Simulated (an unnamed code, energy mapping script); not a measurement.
**Spin model of MnSb in the zinc-blende structure from collinear orders**

Wanted: the magnetic order of MnSb in the zinc-blende structure, its couplings and an estimate of its ordering temperature, by PBE+U (1 eV).

Method: PBE with U = 1 eV on Mn d, ortho-atomic projectors; plane waves, U on orthogonalised atomic orbitals unless named otherwise, collinear spin, no spin–orbit coupling, in the unnamed code.

## 1. The starting structure

The structure is cubic, space group F-43m (No. 216). The conventional cell has a = 6.279 Å, b = 6.279 Å, c = 6.279 Å, α = 90.00°, β = 90.00°, γ = 90.00°. Nearest to Mn lie 4 Sb at 2.72 Å. Sb has 4 Mn at 2.72 Å nearest. zincblende prototype, lattice guessed from radii. Farther neighbours are not listed.

As a file:

```cif
data_structure
_symmetry_space_group_name_H-M 'P 1'
_symmetry_Int_Tables_number 1
_cell_length_a 4.4401
_cell_length_b 4.4401
_cell_length_c 4.4401
_cell_angle_alpha 60.000
_cell_angle_beta 60.000
_cell_angle_gamma 60.000
_cell_volume 61.90
loop_
_atom_site_label
_atom_site_type_symbol
_atom_site_fract_x
_atom_site_fract_y
_atom_site_fract_z
_atom_site_occupancy
Mn1 Mn 0.00000 0.00000 0.00000 1
Sb2 Sb 0.25000 0.25000 0.25000 1
```

This cell was built for the study (zincblende prototype, lattice guessed from radii), not taken from an experiment; the compound need not form in this structure.

The cell was relaxed beforehand in the unnamed code under PBEsol with U = 4 eV on Mn d, ortho-atomic projectors, from parallel moments.

The U corrects the self-interaction that lets semilocal functionals spread d and f electrons too far. Its value here is typed, not computed.

## 2. Which atoms carry moments

One run in the crystal's own cell, under PBE with U = 3.2 eV on Mn d, ortho-atomic projectors, shows which elements keep a moment. Transition or f elements with 0.3 μB or more enter the spin model; moments induced on other atoms do not.

Input file input.yaml:

```yaml
crystal:
  lattice:
    - [0.0, 3.139640117, 3.139640117]
    - [3.139640117, 0.0, 3.139640117]
    - [3.139640117, 3.139640117, 0.0]
  atoms:
    - { symbol: Mn, position: [0.0, 0.0, 0.0], spin: 3.5 }
    - { symbol: Sb, position: [0.25, 0.25, 0.25] }
magnetization:
  spin_polarized: true
kpoints:
  mp_grid: { grid: [11, 11, 11] }
hamiltonian:
  xc: pbe
  hubbard:
    sites: [{ species: Mn, l: d, u_eff: 3.2 }]
    projectors: ortho-atomic
scf:
  occupations: { method: fermi_dirac, width: 0.1 }
output:
  eigenvalues: true
```

Command:

```console
$ dft run input.yaml --threads 4 --pin off --max-ram 8192MiB --backend cpu --events-out ev --progress --plain --runs-dir out
```

Numbers of over 12 decimals in the logs are rounded to 6 here.

The log of the run:

```text
Engine: dft, aarch64-unknown-linux-gnu
Pseudopotentials: kind: paw
Pseudopotential: Mn, paw, valence charge 15, recommended cutoff 420 eV (normal), Mn.paw
Pseudopotential: Sb, paw, valence charge 15, recommended cutoff 420 eV (normal), Sb.paw
Functional definition: PBE
  parameter kappa = 0.804
  parameter beta = 0.066725
  exchange = pbe_x(kappa = kappa, mu = beta*pi^2/3)
  correlation = pbe_c(beta = beta)
Crystal: 2 atoms, lattice volume = 61.897 Å³
Basis set: ecut = 420 eV, 1243 PW (Γ)
Bands: 21, of which v1, the nominal top of the filled ones, is band 15 counted from 1 (14 counted from 0)
Symmetry: 24 space group operations
Space group: F-43m (ITA 216), of the structure as read, at distance tolerance 4.0e-5 Å
Magnetic group: BNS 216.74 (UNI 1576), of the structure as read, at distance tolerance 4.0e-5 Å
k-points: 56 of 1331 (time reversal used)
Non-local potential: Mn, projectors of the file, l = 0: 3, l = 1: 2, l = 2: 3, l = 3: 1
Non-local potential: Sb, projectors of the file, l = 0: 2, l = 1: 2, l = 2: 2, l = 3: 2
PAW form: soft (Blöchl's): semilocal exchange-correlation on the pseudo side does not see the compensation charge
PAW one-centre angular grid: Mn, 590 points (default); XC on 64 Gauss nodes
PAW one-centre angular grid: Sb, 590 points (default); XC on 64 Gauss nodes
Initial density: superposition of atomic densities (chi_scale 0.1, normalization cell)
Starting moments: Σ|m| = 3.5 μB on 1 of 2 sites
Initial wavefunctions: pseudopotential atomic-orbital guess
Functional: x = pbe(κ = 0.804, μ = 0.219515), c = pbe(β = 0.066725)
iter 1 solved again at ethr=1.90e-3 eV; its pass at ethr=3.10e-3 eV (dr2=5.69e-1 eV) is discarded
SCF iter   1: F=—  HF=-10380.774875 eV  |F-HF|=—  |Δ(HF+E_count)|=         —  Δρ=5.06e-2 (↑5.06e-2 ↓3.05e-2)  dr2=5.70e-1  dr2_m=8.52e-1  M=4.001 μB ∫|m|=4.553 μB  β_m=1.00  ethr=1.90e-3  ⟨swp⟩=1.0  Hψ=13722  notcnv=0
preconditioner: auto → Kerker (q_TF=auto, 2.418 Å⁻¹)  [metal: Δε(μ)=0.042 eV  Ē_g=7.521 eV  σ=0.100 eV  W_gap=0.10  n_scr=14 (ndim 8)  ℏωp=16.3 eV  f_vac=0.023  D(μ)=0.83/eV (n_scr^D=0)]
spin=Collinear: Kerker preconditioning applied to the charge; magnetization (m = ρ↑ − ρ↓) channel mixes plain (no charge-response kernel on spin).
SCF iter   2: F=—  HF=-10380.926487 eV  |F-HF|=—  |Δ(HF+E_count)|=   1.52e-1  Δρ=1.06e-2 (↑9.69e-3 ↓1.06e-2)  dr2=1.58e-1  dr2_m=2.62e-2  M=4.001 μB ∫|m|=4.853 μB  β_m=1.00  ethr=1.90e-3  ⟨swp⟩=2.4  Hψ=3667  notcnv=0
SCF iter   3: F=—  HF=-10381.174283 eV  |F-HF|=—  |Δ(HF+E_count)|=   2.48e-1  Δρ=6.39e-3 (↑5.94e-3 ↓6.39e-3)  dr2=1.02e-1  dr2_m=2.92e-3  M=4.000 μB ∫|m|=4.945 μB  β_m=1.00  ethr=5.26e-4  ⟨swp⟩=1.8  Hψ=2993  notcnv=0  defer=3
[...]
SCF iter   9: F=—  HF=-10381.498525 eV  |F-HF|=—  |Δ(HF+E_count)|=   1.37e-2  Δρ=1.23e-3 (↑1.23e-3 ↓1.74e-4)  dr2=4.73e-4  dr2_m=2.52e-4  M=4.001 μB ∫|m|=5.067 μB  β_m=0.60  ethr=4.01e-7  ⟨swp⟩=2.5  Hψ=4177  notcnv=0  defer=3
SCF iter  10: F=—  HF=-10381.498406 eV  |F-HF|=—  |Δ(HF+E_count)|=   1.19e-4  Δρ=3.48e-4 (↑2.08e-4 ↓3.48e-4)  dr2=5.06e-5  dr2_m=4.09e-5  M=4.001 μB ∫|m|=5.071 μB  β_m=0.78  ethr=4.01e-7  ⟨swp⟩=2.0  Hψ=4679  notcnv=0  defer=3
SCF iter  11: F=—  HF=-10381.498434 eV  |F-HF|=—  |Δ(HF+E_count)|=   2.87e-5  Δρ=4.89e-5 (↑2.76e-5 ↓4.89e-5)  dr2=5.54e-6  dr2_m=3.80e-7  M=4.001 μB ∫|m|=5.072 μB  β_m=0.89  ethr=1.69e-7  ⟨swp⟩=2.0  Hψ=2775  notcnv=0  defer=3
SCF iter  12: F=—  HF=-10381.498436 eV  |F-HF|=—  |Δ(HF+E_count)|=   1.70e-6  Δρ=1.44e-5 (↑1.23e-5 ↓1.44e-5)  dr2=8.95e-7  dr2_m=1.05e-8  M=4.001 μB ∫|m|=5.072 μB  β_m=0.94  ethr=1.85e-8  ⟨swp⟩=2.0  Hψ=2876  notcnv=0  defer=3
SCF iter  13: F=—  HF=-10381.498437 eV  |F-HF|=—  |Δ(HF+E_count)|=   8.11e-7  Δρ=5.87e-6 (↑5.09e-6 ↓5.87e-6)  dr2=1.63e-7  dr2_m=9.90e-10  M=4.001 μB ∫|m|=5.072 μB  β_m=0.97  ethr=2.98e-9  ⟨swp⟩=2.0  Hψ=2803  notcnv=0  defer=3
SCF iter  14: F=-10381.498437 eV  HF=-10381.498437 eV  |F-HF|=1.33e-8  |Δ(HF+E_count)|=   1.49e-7  Δρ=3.72e-6 (↑3.72e-6 ↓3.03e-6)  dr2=3.13e-8  dr2_m=1.57e-10  M=4.001 μB ∫|m|=5.072 μB  ethr=3.33e-10  ⟨swp⟩=3.5  Hψ=6269  notcnv=0
SCF 1 converged in 14 iterations: F = -10381.498437 eV  dr2 = 3.13e-8
[...]
SCF converged after 14 iterations
Magnetization: 4.0012 μB (17.0006 up, 12.9994 down)
Absolute magnetization: 5.0765 μB (∫|ρ↑−ρ↓|, with the PAW one-centre terms)
Spin contamination: 0.5263 ħ² per cell (⟨S²⟩ above its minimum at these occupations)
Per-site moments (μB) at R_I (Å): [(4.268902, 1.121591), (-0.288395, 1.121591)]
Free energy (F): -10381.498437 eV
Harris-Foulkes:  -10381.498437 eV  (|F-HF|=1.33e-8)
Internal energy: -10381.472088 eV  (E = F + TS)
E sigma→0 (E₀):  -10381.485262 eV
Entropy (-TS):   -0.026349 eV (-13.175 meV/atom)
Fermi energy:    6.780099 eV
--- Per-component energies (eV) ---
  E_band       = -574.742269
  E_kinetic    = 503.730382
  E_local      = -4534.388209  (includes V_loc(G=0)·N_el)
  E_nonlocal   = 613.421738
  E_hartree    = 1944.158736
  E_xc         = -248.310283
  E_vxc        = -236.598536  (∫ρ·V_xc dr)
  E_hubbard    = 0.744621  (on-site DFT+U / exact-exchange correction)
  E_vhub       = -7.076065  (the Hubbard potential's part of the band-sum identity)
  E_paw        = -5881.402866  (= ΣΔE_a)
  E_vpaw       = -802.155411  (= ΣTr[D̂ρ^β])
  E_aug_tail   = -0.000011  (compensation charges beyond the density's cutoff)
  E_ewald      = -2779.426196
  E_smearing   = -0.026349  (= −TS)
  E_closure    = -0.000000  (closes the sum)
  Σ components = -10381.498437   (vs F -10381.498437, Δ=0.00e0)
--- Band table (eV; the first three rows and the last of 112) ---
  k-point 0 ↑: bands = [... 11 lower, 1.8034, 1.8034, 2.1300, 2.1300, 8.9645, 8.9645, 8.9645, 9.8280, ... 2 higher]
  k-point 1 ↑: bands = [... 11 lower, 1.8149, 1.8149, 2.1283, 2.1283, 8.0100, 8.8243, 8.8243, 10.3896, ... 2 higher]
  k-point 2 ↑: bands = [... 11 lower, 1.8422, 1.8422, 2.1285, 2.1285, 6.6572, 8.5066, 8.5066, 10.5753, ... 2 higher]
  k-point 55 ↓: bands = [... 11 lower, 4.6048, 5.4554, 8.2617, 8.7771, 9.1627, 9.2971, 9.7652, 12.8383, ... 2 higher]
Occupation matrices written to <dir>
```

Elapsed: 6 s, on 4 threads of Arm Neoverse V1, shared host; peak memory 0.48 GiB; 22 s of CPU time.

The column dr2 measures how far the density is from self-consistency, as an energy; F and HF (Harris–Foulkes) agree once it is small.

Spin moment in the sphere by atom:

```tsv
atom	spin moment in the sphere (μB)
Mn1	4.27
Sb2	-0.29
```

The run ends ferromagnetic; Mn carries the moments.

## 3. A run to fix the orbital filling

A corrected shell can settle in several orbital fillings. One parallel run, with an occupation width a fifth wider than the orders use, therefore is to supply the occupation matrices. All orders start from them.

input.yaml, the sections that differ from step 2:

```yaml
hamiltonian:
  xc: pbe
  hubbard:
    sites: [{ species: Mn, l: d, u_eff: 1.0 }]
    projectors: ortho-atomic
scf:
  occupations: { method: fermi_dirac, width: 0.12 }
# crystal, magnetization, kpoints, output: as in step 2
```

The log of the run:

```text
[...]
Crystal: 2 atoms, lattice volume = 61.897 Å³
Basis set: ecut = 420 eV, 1243 PW (Γ)
Bands: 21, of which v1, the nominal top of the filled ones, is band 15 counted from 1 (14 counted from 0)
Symmetry: 24 space group operations
[...]
k-points: 56 of 1331 (time reversal used)
[...]
Starting moments: Σ|m| = 3.5 μB on 1 of 2 sites
[...]
SCF iter   1: F=—  HF=-10381.746114 eV  |F-HF|=—  |Δ(HF+E_count)|=         —  Δρ=4.47e-2 (↑4.47e-2 ↓1.69e-2)  dr2=1.61e0  dr2_m=3.06e-1  M=3.783 μB ∫|m|=4.120 μB  β_m=1.00  ethr=3.10e-3  ⟨swp⟩=5.5  Hψ=10400  notcnv=0
[...]
SCF iter  15: F=-10382.106974 eV  HF=-10382.106974 eV  |F-HF|=7.17e-10  |Δ(HF+E_count)|=   1.36e-8  Δρ=1.48e-6 (↑1.32e-6 ↓1.48e-6)  dr2=4.71e-9  dr2_m=2.21e-11  M=3.999 μB ∫|m|=4.740 μB  ethr=2.11e-10  ⟨swp⟩=1.0  Hψ=5883  notcnv=0
SCF 1 converged in 15 iterations: F = -10382.106974 eV  dr2 = 4.71e-9
[...]
SCF converged after 15 iterations
an eigenvalue changed by more than its tolerance at an iteration that met the thresholds in force, so the SCF went on 1 time: the last check found none over its tolerance
Magnetization: 3.9989 μB (16.9994 up, 13.0006 down)
Absolute magnetization: 4.7448 μB (∫|ρ↑−ρ↓|, with the PAW one-centre terms)
[...]
Per-site moments (μB) at R_I (Å): [(4.064185, 1.121591), (-0.212037, 1.121591)]
Free energy (F): -10382.106974 eV
[...]
Internal energy: -10382.068593 eV  (E = F + TS)
E sigma→0 (E₀):  -10382.087784 eV
Entropy (-TS):   -0.038381 eV (-19.191 meV/atom)
Fermi energy:    6.851133 eV
[...]
--- Band table (eV; the first three rows and the last of 112) ---
  k-point 0 ↑: bands = [... 11 lower, 3.0384, 3.0384, 3.4998, 3.4998, 9.0406, 9.0406, 9.0406, 9.8159, ... 2 higher]
  k-point 1 ↑: bands = [... 11 lower, 3.0514, 3.0514, 3.4979, 3.4979, 8.1079, 8.8990, 8.8990, 10.3753, ... 2 higher]
  k-point 2 ↑: bands = [... 11 lower, 3.0828, 3.0828, 3.4977, 3.4977, 6.8183, 8.5777, 8.5777, 10.5679, ... 2 higher]
  k-point 55 ↓: bands = [... 11 lower, 4.5489, 5.4534, 7.5565, 7.9921, 8.3695, 8.4955, 9.0074, 12.7992, ... 2 higher]
Occupation matrices written to <dir>
```

Run time: 6.5 s. Hardware: 4 threads; peak memory 0.48 GiB; 24 s of CPU time.

Numbers from this step:

```
final state                       : ferromagnetic
electrons in the corrected shells : 5.458 e
largest moment                    : 4.064 μB
```

## 4. Parallel start in cell A (4 atoms)

Each cell gets its own parallel run on the same mesh, so that most of the mesh error cancels in the differences.

Input file input.yaml:

```yaml
crystal:
  lattice:
    - [0.0, -3.139640117, -3.139640117]
    - [-3.139640117, 0.0, -3.139640117]
    - [3.139640117, 3.139640117, -6.279280234]
  atoms:
    - { symbol: Mn, position: [0.5, 0.5, 0.5], spin: 3.5 }
    - { symbol: Mn, position: [0.0, 0.0, 0.0], spin: 3.5 }
    - { symbol: Sb, position: [0.125, 0.125, 0.625] }
    - { symbol: Sb, position: [0.625, 0.625, 0.125] }
magnetization:
  spin_polarized: true
kpoints:
  mp_grid: { grid: [11, 11, 11] }
hamiltonian:
  xc: pbe
  hubbard:
    sites:
      - { species: Mn, l: d, u_eff: 1.0 }
      - { site: 0, l: d, u_eff: 1.0, starting_ns: [{ spin: up, occupation_matrix: mn1_major }, { spin: down, occupation_matrix: mn1_minor }] }
      - { site: 1, l: d, u_eff: 1.0, starting_ns: [{ spin: up, occupation_matrix: mn1_major }, { spin: down, occupation_matrix: mn1_minor }] }
    projectors: ortho-atomic
    occupation_matrices:
      mn1_major:
        matrix:
          - [0.988, 0.0, 0.0, 0.0, 0.0]
          - [0.0, 0.962, 0.0, 0.0, 0.0]
          - [0.0, 0.0, 0.962, 0.0, 0.0]
          - [0.0, 0.0, 0.0, 0.988, 0.0]
          - [0.0, 0.0, 0.0, 0.0, 0.962]
      mn1_minor:
        matrix:
          - [0.048, 0.0, 0.0, 0.0, 0.0]
          - [0.0, 0.166, 0.0, 0.0, 0.0]
          - [0.0, 0.0, 0.166, 0.0, 0.0]
          - [0.0, 0.0, 0.0, 0.048, 0.0]
          - [0.0, 0.0, 0.0, 0.0, 0.166]
scf:
  occupations: { method: fermi_dirac, width: 0.1 }
output:
  eigenvalues: true
  write_density: true
  write_potential: true
  elf: true
  volumetric_format: npy
```

The log of the run:

```text
[...]
Crystal: 4 atoms, lattice volume = 123.794 Å³
Basis set: ecut = 420 eV, 2437 PW (Γ)
Bands: 41, of which v1, the nominal top of the filled ones, is band 30 counted from 1 (29 counted from 0)
Symmetry: 12 space group operations
[...]
k-points: 146 of 1331 (time reversal used)
[...]
Starting moments: Σ|m| = 7 μB on 2 of 4 sites
[...]
SCF iter   1: F=—  HF=-20763.549979 eV  |F-HF|=—  |Δ(HF+E_count)|=         —  Δρ=4.60e-2 (↑4.60e-2 ↓1.75e-2)  dr2=3.03e0  dr2_m=7.26e-1  M=7.712 μB ∫|m|=8.328 μB  β_m=1.00  ethr=3.10e-3  ⟨swp⟩=6.7  Hψ=47317  notcnv=0  defer=43
[...]
SCF iter  15: F=-20764.202158 eV  HF=-20764.202158 eV  |F-HF|=3.99e-9  |Δ(HF+E_count)|=   1.96e-8  Δρ=1.64e-6 (↑1.64e-6 ↓1.38e-6)  dr2=1.09e-8  dr2_m=8.41e-11  M=7.999 μB ∫|m|=9.482 μB  ethr=1.53e-10  ⟨swp⟩=1.0  Hψ=29984  notcnv=0
SCF 1 converged in 15 iterations: F = -20764.202158 eV  dr2 = 1.09e-8
[...]
SCF converged after 15 iterations
[...]
Magnetization: 7.9993 μB (33.9997 up, 26.0003 down)
Absolute magnetization: 9.4918 μB (∫|ρ↑−ρ↓|, with the PAW one-centre terms)
[...]
Per-site moments (μB) at R_I (Å): [(4.064733, 1.121591), (4.064733, 1.121591), (-0.212264, 1.121591), (-0.212264, 1.121591)]
Free energy (F): -20764.202158 eV
[...]
Internal energy: -20764.149458 eV  (E = F + TS)
E sigma→0 (E₀):  -20764.175808 eV
Entropy (-TS):   -0.052700 eV (-13.175 meV/atom)
Fermi energy:    6.851114 eV
[...]
--- Specified on-site occupations, and those of the state reported ---
  electrons in the specified blocks: 10.9120 specified, 10.9157 found
  site 0 (l=d) ↓: largest change of an orbital's occupation 0.0004; electrons 0.5940 specified, 0.5951 found; spectral distance 0.0006
[...]
site 0 (l=d) ↑: largest change of an orbital's occupation 0.0003; electrons 4.8620 specified, 4.8628 found; spectral distance 0.0004
[...]
--- Band table (eV; the first three rows and the last of 292) ---
  k-point 0 ↑: bands = [... 26 lower, 3.4989, 3.4989, 3.5711, 3.5711, 3.8677, 7.7861, 7.7861, 9.0403, ... 7 higher]
  k-point 1 ↑: bands = [... 26 lower, 3.4983, 3.4983, 3.5671, 3.5671, 3.9682, 7.8057, 7.8057, 8.7028, ... 7 higher]
  k-point 2 ↑: bands = [... 26 lower, 3.4969, 3.4969, 3.5562, 3.5562, 4.2324, 7.8635, 7.8635, 8.1075, ... 7 higher]
  k-point 145 ↓: bands = [... 26 lower, 7.6032, 7.7632, 8.1161, 8.1829, 8.1982, 8.2990, 8.6402, 8.7457, ... 7 higher]
Occupation matrices written to <dir>
```

Run time: 77 s. Hardware: 4 threads; peak memory 1.3 GiB.

Spin moment in the sphere by atom:

```tsv
atom	spin moment in the sphere (μB)
Mn1	4.06
Mn2	4.06
Sb3	-0.21
Sb4	-0.21
```

The run ends ferromagnetic.

Spin density in the ac plane at fractional y = 0.000, with atoms of Mn within 0.2 Å of it.

Ten even steps from '0' (0.0 e/Å³) to '9' (6.9 e/Å³), each cell a mean:
```
74100000000014
21000000000001
00000000000000
00000000000000
00000000000000
00000000000000
00000000000000
00000000000000
00000000000000
00000000000000
00000000000000
00000000000000
00000000000000
00000000000000
00000000000000
00000000000000
00000000000000
00000000000000
00000000000000
00000000000000
00000000000000
00000000000001
41000000000014
94100000000027
```
Columns run along a (4.4 Å), rows up along c (7.7 Å). Atoms in or near the plane, at fractional coordinates: Mn at (0.00, 0.00).

ELF in the ac plane at fractional y = 0.000, with atoms of Mn within 0.2 Å of it. It is the smooth field of the valence electrons, not physical close to the nuclei.

Values, 24 rows by 14 columns, each cell a mean:
```
0.83 0.73 0.46 0.18 0.22 0.38 0.45 0.46 0.45 0.39 0.24 0.18 0.42 0.70
0.57 0.53 0.34 0.15 0.17 0.25 0.29 0.30 0.30 0.28 0.21 0.14 0.22 0.41
0.25 0.25 0.20 0.16 0.17 0.17 0.15 0.14 0.14 0.15 0.16 0.17 0.17 0.19
0.38 0.38 0.39 0.38 0.33 0.22 0.11 0.07 0.06 0.07 0.12 0.23 0.33 0.38
0.61 0.60 0.60 0.59 0.53 0.37 0.18 0.07 0.04 0.05 0.12 0.29 0.48 0.58
0.48 0.44 0.44 0.49 0.54 0.52 0.34 0.15 0.06 0.06 0.14 0.35 0.52 0.56
0.37 0.31 0.27 0.33 0.41 0.50 0.47 0.29 0.11 0.07 0.16 0.38 0.52 0.47
0.34 0.20 0.11 0.18 0.32 0.42 0.51 0.41 0.18 0.10 0.16 0.38 0.51 0.44
0.35 0.19 0.06 0.08 0.23 0.37 0.50 0.50 0.28 0.13 0.15 0.35 0.52 0.47
0.40 0.29 0.16 0.14 0.25 0.37 0.49 0.54 0.35 0.16 0.14 0.28 0.49 0.53
0.51 0.40 0.33 0.30 0.34 0.41 0.53 0.55 0.38 0.19 0.12 0.20 0.40 0.55
0.56 0.54 0.48 0.44 0.45 0.51 0.57 0.53 0.36 0.18 0.10 0.13 0.26 0.44
0.43 0.53 0.57 0.57 0.57 0.58 0.54 0.44 0.28 0.14 0.08 0.08 0.15 0.27
0.21 0.31 0.40 0.46 0.47 0.45 0.38 0.28 0.16 0.09 0.06 0.05 0.06 0.11
0.08 0.12 0.17 0.22 0.23 0.22 0.18 0.13 0.08 0.05 0.04 0.03 0.04 0.05
0.04 0.05 0.07 0.09 0.11 0.10 0.09 0.07 0.05 0.03 0.03 0.03 0.03 0.03
0.04 0.05 0.07 0.09 0.11 0.11 0.10 0.08 0.06 0.05 0.04 0.05 0.05 0.05
0.08 0.09 0.12 0.16 0.20 0.21 0.20 0.16 0.12 0.09 0.08 0.09 0.09 0.09
0.13 0.15 0.20 0.28 0.33 0.36 0.35 0.31 0.24 0.18 0.15 0.13 0.14 0.13
0.14 0.19 0.28 0.39 0.44 0.47 0.47 0.45 0.40 0.30 0.21 0.15 0.14 0.13
0.15 0.16 0.26 0.43 0.52 0.53 0.53 0.53 0.50 0.39 0.23 0.14 0.16 0.18
0.40 0.24 0.18 0.37 0.53 0.58 0.56 0.57 0.56 0.44 0.23 0.18 0.34 0.46
0.72 0.51 0.25 0.25 0.47 0.58 0.58 0.58 0.58 0.45 0.23 0.25 0.53 0.74
0.88 0.72 0.40 0.19 0.35 0.52 0.56 0.56 0.55 0.45 0.24 0.25 0.58 0.83
```
Columns run along a (4.4 Å), rows up along c (7.7 Å). Atoms in or near the plane, at fractional coordinates: Mn at (0.00, 0.00).

(Continued in part 2 of 3.)

[Logs and program files are shortened in this print: banners, set-up blocks, solver, clock and traceback lines can be left out without a mark of their own.]

[Logs are printed without paths, hosts, clocks, repeated set-up lines and the standing remarks that a program may print on its own settings, such as how far it seeks lower states.]

[Hosts, paths, dates, database ids (printed as entryN), source tags and the programs' standing remarks are cut or masked in the printed files.]

[Where a cell is said to come from a database of computed structures, the database is the Materials Project.]
